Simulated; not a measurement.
# Thickness series of a ZrN/WSe2/HfN junction, part 6 of 6

Aim: the conductance of ZrN/WSe2/HfN junctions as the barrier thickens. The lower electrode is ZrN rock salt(111), the upper one HfN rock salt(111); the barrier is WSe2 2H layers (two layers in the relaxed core). In the first transport cell, after relaxation, the nearest pair of electrode and barrier is Zr–Se at 2.71 Å, along the normal, at the lower face and Hf–Se at 2.67 Å, along the normal, at the upper one. All share a net of side 3.253 Å, which strains the lower electrode by +0.0 %, the upper one by +1.6 % and the barrier by -1.4 %, against typed lattice constants near PBE's. The first steps treat the bulk electrodes alone.

PBE+D3(BJ) DFT, plane waves, PAW files (the session's first sound run).

So far, transmission at the Fermi level (a spin, zone mean): step 5 (T(E) of the junction) 0.0986; step 6 (conductance on a fine mesh, 36 atoms) 0.101; step 7 (conductance on a fine mesh, atomic planes in the barrier 12, gap between the …) 8.0e-4; step 9 (a repeat with changed settings) 0.0986. Also channels of the lower lead: step 5 1.38; step 6 1.37; step 9 1.38.

### 10. The same cell, other settings

This step: PBE DFT, plane waves, PAW files; ballistic transmission by layer matching between semi-infinite leads; changed: scf.occupations.method = "methfessel_paxton", scf.occupations.width = 0.001, hamiltonian.hubbard = {"sites": [{"species": "Hf", "l": "d", "u_eff": 5.0}], "double_counting": "amf"}.

This run repeats an earlier one, its twin (the conductance run, 6 atomic planes between the electrodes), with four settings changed (scf.occupations.method, scf.occupations.width, hamiltonian.hubbard.sites, hamiltonian.hubbard.double_counting; files written aside). It is meant to test how the run responds to these settings. Where the input is shown as a difference, that is against the step before, not the twin.

Input file input.yaml:

```yaml
crystal:
  lattice:
    - [3.253, 0.0, 0.0]
    - [-1.6265, 2.8171806385, 0.0]
    - [0.0, 0.0, 65.0411188461]
  atoms:
    - { symbol: Zr, position: [0.33333333, 0.66666667, 0.1076242249] }
    - { symbol: "N", position: [0.66666667, 0.33333333, 0.1277045358] }
    - { symbol: Zr, position: [0.0, 0.0, 0.1477848467] }
    - { symbol: "N", position: [0.33333333, 0.66666667, 0.1678651577] }
    - { symbol: Zr, position: [0.66666667, 0.33333333, 0.1879454686] }
    - { symbol: "N", position: [0.0, 0.0, 0.2080257795] }
    - { symbol: Zr, position: [0.33333333, 0.66666667, 0.2281060904] }
    - { symbol: "N", position: [0.66666667, 0.33333333, 0.2481864014] }
    - { symbol: Zr, position: [0.0, 0.0, 0.2682667123] }
    - { symbol: "N", position: [0.33333333, 0.66666667, 0.2883470232] }
    - { symbol: Zr, position: [0.66666667, 0.33333333, 0.3084273342] }
    - { symbol: "N", position: [0.0, 0.0, 0.3285076451] }
    - { symbol: Zr, position: [0.33333333, 0.66666667, 0.348587956] }
    - { symbol: "N", position: [0.66666667, 0.33333333, 0.368668267] }
    - { symbol: Zr, position: [0.0, 0.0, 0.3851184511] }
    - { symbol: Se, position: [0.0, 0.0, 0.4268245165] }
    - { symbol: W, position: [0.66666667, 0.33333333, 0.453252319] }
    - { symbol: Se, position: [0.0, 0.0, 0.4793276355] }
    - { symbol: Se, position: [0.66666667, 0.33333333, 0.5257292462] }
    - { symbol: W, position: [0.0, 0.0, 0.5518127172] }
    - { symbol: Se, position: [0.66666667, 0.33333333, 0.5782042375] }
    - { symbol: Hf, position: [0.66666667, 0.33333333, 0.6193063461] }
    - { symbol: "N", position: [0.0, 0.0, 0.6357459487] }
    - { symbol: Hf, position: [0.33333333, 0.66666667, 0.6554867046] }
    - { symbol: "N", position: [0.66666667, 0.33333333, 0.6752274604] }
    - { symbol: Hf, position: [0.0, 0.0, 0.6949682163] }
    - { symbol: "N", position: [0.33333333, 0.66666667, 0.7147089722] }
    - { symbol: Hf, position: [0.66666667, 0.33333333, 0.7344497281] }
    - { symbol: "N", position: [0.0, 0.0, 0.754190484] }
    - { symbol: Hf, position: [0.33333333, 0.66666667, 0.7739312399] }
    - { symbol: "N", position: [0.66666667, 0.33333333, 0.7936719957] }
    - { symbol: Hf, position: [0.0, 0.0, 0.8134127516] }
    - { symbol: "N", position: [0.33333333, 0.66666667, 0.8331535075] }
    - { symbol: Hf, position: [0.66666667, 0.33333333, 0.8528942634] }
    - { symbol: "N", position: [0.0, 0.0, 0.8726350193] }
    - { symbol: Hf, position: [0.33333333, 0.66666667, 0.8923757751] }
kpoints:
  mp_grid: { grid: [12, 12, 1] }
scf:
  occupations: { method: methfessel_paxton, width: 0.001 }
  max_iter: 150
hamiltonian:
  xc: pbe
  hubbard: { sites: [{ species: Hf, l: d, u_eff: 5.0 }], double_counting: amf }
output:
  transmission:
    kmesh: [30, 30]
    e_range: [-0.26, 0.27]
    de: 0.0375
    leads: [[6, 8], [28, 30]]
```

Command:

```
> dft run input.yaml --threads 4 --pin off --max-ram 10240MiB --backend cpu --events-out ev --progress --plain --runs-dir out
```

Numbers of over 12 decimals in the logs are rounded to 6 here.

What it wrote:

```text
Zr: projections on atomic orbitals take those of the free atom [Ar 3d10] 4s2 4p6 4d2 5s2, of charge +0.00 (hamiltonian.pseudopotentials.projection_atoms); the dataset's partial waves leave at most 4.4e-6 of an orbital's norm unspanned inside its sphere
N: projections on atomic orbitals take those of the free atom [He] 2s2 2p3, of charge +0.00 (hamiltonian.pseudopotentials.projection_atoms); the dataset's partial waves leave at most 9.3e-9 of an orbital's norm unspanned inside its sphere
Se: projections on atomic orbitals take those of the free atom [Ar] 3d10 4s2 4p4, of charge +0.00 (hamiltonian.pseudopotentials.projection_atoms); the dataset's partial waves leave at most 2.3e-6 of an orbital's norm unspanned inside its sphere
W: projections on atomic orbitals take those of the free atom [Kr 4d10 4f14] 5s2 5p6 5d4 6s2, of charge +0.00 (hamiltonian.pseudopotentials.projection_atoms); the dataset's partial waves leave at most 6.5e-5 of an orbital's norm unspanned inside its sphere
Hf: projections on atomic orbitals take those of the free atom [Kr 4d10] 4f14 5s2 5p6 5d2 6s2, of charge +0.00 (hamiltonian.pseudopotentials.projection_atoms); the dataset's partial waves leave at most 4.9e-5 of an orbital's norm unspanned inside its sphere
Engine: dft, aarch64-unknown-linux-gnu
Pseudopotentials: kind: paw
Pseudopotential: Zr, paw, valence charge 12, recommended cutoff 420 eV (normal), Zr.paw
Pseudopotential: N, paw, valence charge 5, recommended cutoff 420 eV (normal), N.paw
Pseudopotential: Se, paw, valence charge 16, recommended cutoff 420 eV (normal), Se.paw
Pseudopotential: W, paw, valence charge 14, recommended cutoff 420 eV (normal), W.paw
Pseudopotential: Hf, paw, valence charge 26, recommended cutoff 420 eV (normal), Hf.paw
Functional definition: PBE
  parameter kappa = 0.804
  parameter beta = 0.066725
  exchange = pbe_x(kappa = kappa, mu = beta*pi^2/3)
  correlation = pbe_c(beta = beta)
Crystal: 36 atoms, lattice volume = 596.056 Å³
Basis set: ecut = 420 eV, 11869 PW (Γ)
Bands: 280, of which v1, the nominal top of the filled ones, is band 233 counted from 1 (232 counted from 0)
Symmetry: 6 space group operations
Space group: P3m1 (ITA 156), of the structure as read, at distance tolerance 8.4e-5 Å
k-points: 19 of 144 (time reversal used)
Non-local potential: Zr, projectors of the file, l = 0: 3, l = 1: 2, l = 2: 2, l = 3: 2
Non-local potential: N, projectors of the file, l = 0: 2, l = 1: 2, l = 2: 1
Non-local potential: Se, projectors of the file, l = 0: 2, l = 1: 2, l = 2: 3, l = 3: 1
Non-local potential: W, projectors of the file, l = 0: 3, l = 1: 2, l = 2: 2, l = 3: 1
Non-local potential: Hf, projectors of the file, l = 0: 3, l = 1: 2, l = 2: 2, l = 3: 3
PAW form: soft (Blöchl's): semilocal exchange-correlation on the pseudo side does not see the compensation charge
[...]
SCF iter   6: F=—  HF=-207472.289361 eV  |F-HF|=—  |Δ(HF+E_count)|=    1.54e0  S|Δr|=    0.00e0  Δρ=2.10e-1  dr2=9.95e4  ethr=3.10e-3  ⟨swp⟩=11.6  Hψ=19005  notcnv=1  defer=767
SCF iter   7: F=—  HF=-207316.029671 eV  |F-HF|=—  |Δ(HF+E_count)|=    1.56e2  S|Δr|=    0.00e0  Δρ=4.71e-2  dr2=6.10e1  ethr=3.10e-3  ⟨swp⟩=6.1  Hψ=12204  notcnv=0  defer=707
SCF iter   8: F=—  HF=-207314.585087 eV  |F-HF|=—  |Δ(HF+E_count)|=    1.44e0  S|Δr|=    0.00e0  Δρ=3.62e-2  dr2=5.26e1  ethr=3.10e-3  ⟨swp⟩=4.1  Hψ=7392  notcnv=0  defer=782
SCF iter   9: F=—  HF=-207312.490544 eV  |F-HF|=—  |Δ(HF+E_count)|=    2.09e0  S|Δr|=    0.00e0  Δρ=2.65e-2  dr2=5.98e1  ethr=3.10e-3  ⟨swp⟩=5.2  Hψ=7549  notcnv=0  defer=781
SCF iter  10: F=—  HF=-207361.794983 eV  |F-HF|=—  |Δ(HF+E_count)|=    4.93e1  S|Δr|=    0.00e0  Δρ=1.15e-1  dr2=2.67e4  ethr=3.10e-3  ⟨swp⟩=8.8  Hψ=16154  notcnv=0  defer=745  recentre
[...]
SCF iter 141: F=—  HF=-207310.726777 eV  |F-HF|=—  |Δ(HF+E_count)|=   7.95e-6  S|Δr|=    0.00e0  Δρ=4.84e-5  dr2=2.94e-4  ethr=2.19e-8  ⟨swp⟩=1.0  Hψ=4551  notcnv=0  defer=769
SCF iter 142: F=—  HF=-207310.726791 eV  |F-HF|=—  |Δ(HF+E_count)|=   1.40e-5  S|Δr|=    0.00e0  Δρ=4.62e-5  dr2=2.43e-4  ethr=2.19e-8  ⟨swp⟩=1.1  Hψ=4794  notcnv=0  defer=769
SCF iter 143: F=—  HF=-207310.726776 eV  |F-HF|=—  |Δ(HF+E_count)|=   1.46e-5  S|Δr|=    0.00e0  Δρ=4.41e-5  dr2=2.83e-4  ethr=2.19e-8  ⟨swp⟩=1.2  Hψ=4575  notcnv=0  defer=769
SCF iter 144: F=—  HF=-207310.726779 eV  |F-HF|=—  |Δ(HF+E_count)|=   2.89e-6  S|Δr|=    0.00e0  Δρ=4.34e-5  dr2=8.43e-5  ethr=2.19e-8  ⟨swp⟩=1.5  Hψ=4561  notcnv=0  defer=769
SCF iter 145: F=—  HF=-207310.726240 eV  |F-HF|=—  |Δ(HF+E_count)|=   5.39e-4  S|Δr|=    0.00e0  Δρ=4.06e-5  dr2=9.82e-5  ethr=1.81e-8  ⟨swp⟩=1.2  Hψ=5381  notcnv=0  defer=769
SCF iter 146: F=—  HF=-207310.726240 eV  |F-HF|=—  |Δ(HF+E_count)|=   2.56e-7  S|Δr|=    0.00e0  Δρ=3.79e-5  dr2=2.78e-4  ethr=1.81e-8  ⟨swp⟩=1.3  Hψ=4564  notcnv=0  defer=769  recentre
SCF iter 147: F=—  HF=-207310.726240 eV  |F-HF|=—  |Δ(HF+E_count)|=   1.84e-7  S|Δr|=    0.00e0  Δρ=3.38e-5  dr2=9.45e-5  ethr=1.81e-8  ⟨swp⟩=1.5  Hψ=4560  notcnv=0  defer=769
SCF iter 148: F=—  HF=-207310.726241 eV  |F-HF|=—  |Δ(HF+E_count)|=   2.74e-7  S|Δr|=    0.00e0  Δρ=3.54e-5  dr2=2.30e-4  ethr=1.81e-8  ⟨swp⟩=16.7  Hψ=31606  notcnv=0  recentre
SCF iter 149: F=—  HF=-207310.726240 eV  |F-HF|=—  |Δ(HF+E_count)|=   1.74e-7  S|Δr|=    0.00e0  Δρ=3.18e-5  dr2=7.20e-5  ethr=1.81e-8  ⟨swp⟩=2.1  Hψ=10898  notcnv=0
SCF iter 150: F=—  HF=-207310.726240 eV  |F-HF|=—  |Δ(HF+E_count)|=   3.30e-7  S|Δr|=    0.00e0  Δρ=3.02e-5  dr2=2.99e-5  ethr=1.55e-8  ⟨swp⟩=2.2  Hψ=10687  notcnv=0
Occupation matrices written to <dir>
Error: did not converge after 150 iterations: dr2 = 2.99e-5 (threshold 1.00e-7), under the density mixer `msr1`, which `scf.mixing.algorithm: auto` chose by the deck's other keys (type `scf.mixing.algorithm: msr1` to keep it); raise `scf.max_iter`, which need not help a stalled SCF, or adjust the mixing (`scf.mixing`) or, under a smearing, its width (`scf.occupations.width`, in either direction: another width is another result); this SCF holds its density and magnetisation to the symmetry operations that it keeps, and cannot end on a state that breaks one of them: if the state sought breaks one, re-run with `crystal.symmetry.detect: [rest of the remark cut]
```

Run time: 27 min. Hardware: 4 threads of Arm Neoverse V1, shared host; peak memory 6 GiB.

Residual by cycle:

cycle, log10 residual and a bar from the least value:
```
        1        3.1 ##############################
       15        1.2 ######################
       28       -0.2 #################
       42       -0.1 #################
       55       -1.0 ##############
       69       -0.3 #################
       82       -2.0 ##########
       96       -0.3 #################
      109       -2.0 ##########
      123       -1.8 ###########
      136       -3.1 ######
      150       -4.5
```

No converged result was reached; the numbers in the log don't describe the system.

After 150 cycles the residual stands at 3.0e-5, still falling. The cap of 150 cycles in the input ended the loop.

The program's message: “Error: did not converge after 150 iterations: dr2 = 2.99e-5 (threshold 1.00e-7), under the density mixer `msr1`, which `scf.mixing.algorithm: auto` chose by the deck's other keys (type `scf.mixing.alg …”

### 11. Outcome

| Item | Value |
| --- | --- |
| 1/G at 15.2 Å gap | 0.0118 Ω um² |
| 1/G at 28.1 Å gap | 1.50 Ω um² |

What this shows: Two thicknesses are at hand, so there is no fit; between them it falls as exp(−βd) with β = 0.38 Å⁻¹. At the Fermi level the layers of the barrier in the wide-window run (6 planes) hold from 0.090 to 0.48 states an eV and atom: none is empty there, through tails of the electrodes' states or through bands of its own. The program's largest error estimate on these conductances is 50 %, from the leads' potential steps, in the run that gave 8.5e13 S/m². In 2 of these 2 runs a lead's potential steps by more than 25 meV, which the program flags as too much. No spin-orbit coupling, phonons, disorder or image charges enter; the interfaces are ordered, one cell wide and lattice-matched by strain. Semilocal gaps are too small, which can bring a band edge of the barrier nearer to the Fermi level than it is.

[Logs are printed without paths, hosts, clocks, repeated set-up lines and the standing remarks that a program may print on its own settings, such as how far it seeks lower states.]

[Hosts, paths, dates, database ids (printed as entryN), source tags and the programs' standing remarks are cut or masked in the printed files.]
